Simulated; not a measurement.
Records of electronic-structure calculations.

```json
{"subject": "ZnCr2As2, from a guessed structure to a relaxed one", "lattice_ang": [[4.4259, 0.0, -0.0], [-2.2129, 3.8329, 0.0], [-0.0, -0.0, 4.9916]], "atoms": [["As", 0.6667, 0.3333, 0.3044], ["As", 0.3333, 0.6667, 0.6956], ["Zn", 0.0, 0.0, 0.0], ["Cr", 0.6667, 0.3333, 0.809], ["Cr", 0.3333, 0.6667, 0.191]], "method": "DFT, PBE, plane-wave PAW, files of the set soft_1, scalar-relativistic, ferromagnetic start, cell and ions relaxed at zero pressure; PAW set soft_1", "program": "unnamed code", "settings": "cutoff 420 eV, 8×8×4 k-mesh, Fermi-Dirac occupations, smearing width 0.05 eV, collinear spin, PAW set soft 1, starting moments 0 0 0 3 3 μB", "cost": "1 run, 98 s in all on 4 threads of Arm Neoverse V2, shared host (the runs of this entry)", "notes": "The run is spin-polarised, with a total moment of 5.64 μB a cell (absolute 6.43).", "results": {"space_group_relaxed": "P-3m1", "conventional_cell": "a = 4.426, b = 4.426, c = 4.992 Å; α = 90.0°, β = 90.0°, γ = 120.0°", "volume_per_atom": "16.94 Å³ (guess 19.19)", "total_moment": "5.64 μB in the cell of 5 atoms"}}
```

[Logs are printed without paths, hosts, clocks, repeated set-up lines and the standing remarks that a program may print on its own settings, such as how far it seeks lower states.]

[Hosts, paths, dates, database ids (printed as entryN), source tags and the programs' standing remarks are cut or masked in the printed files.]
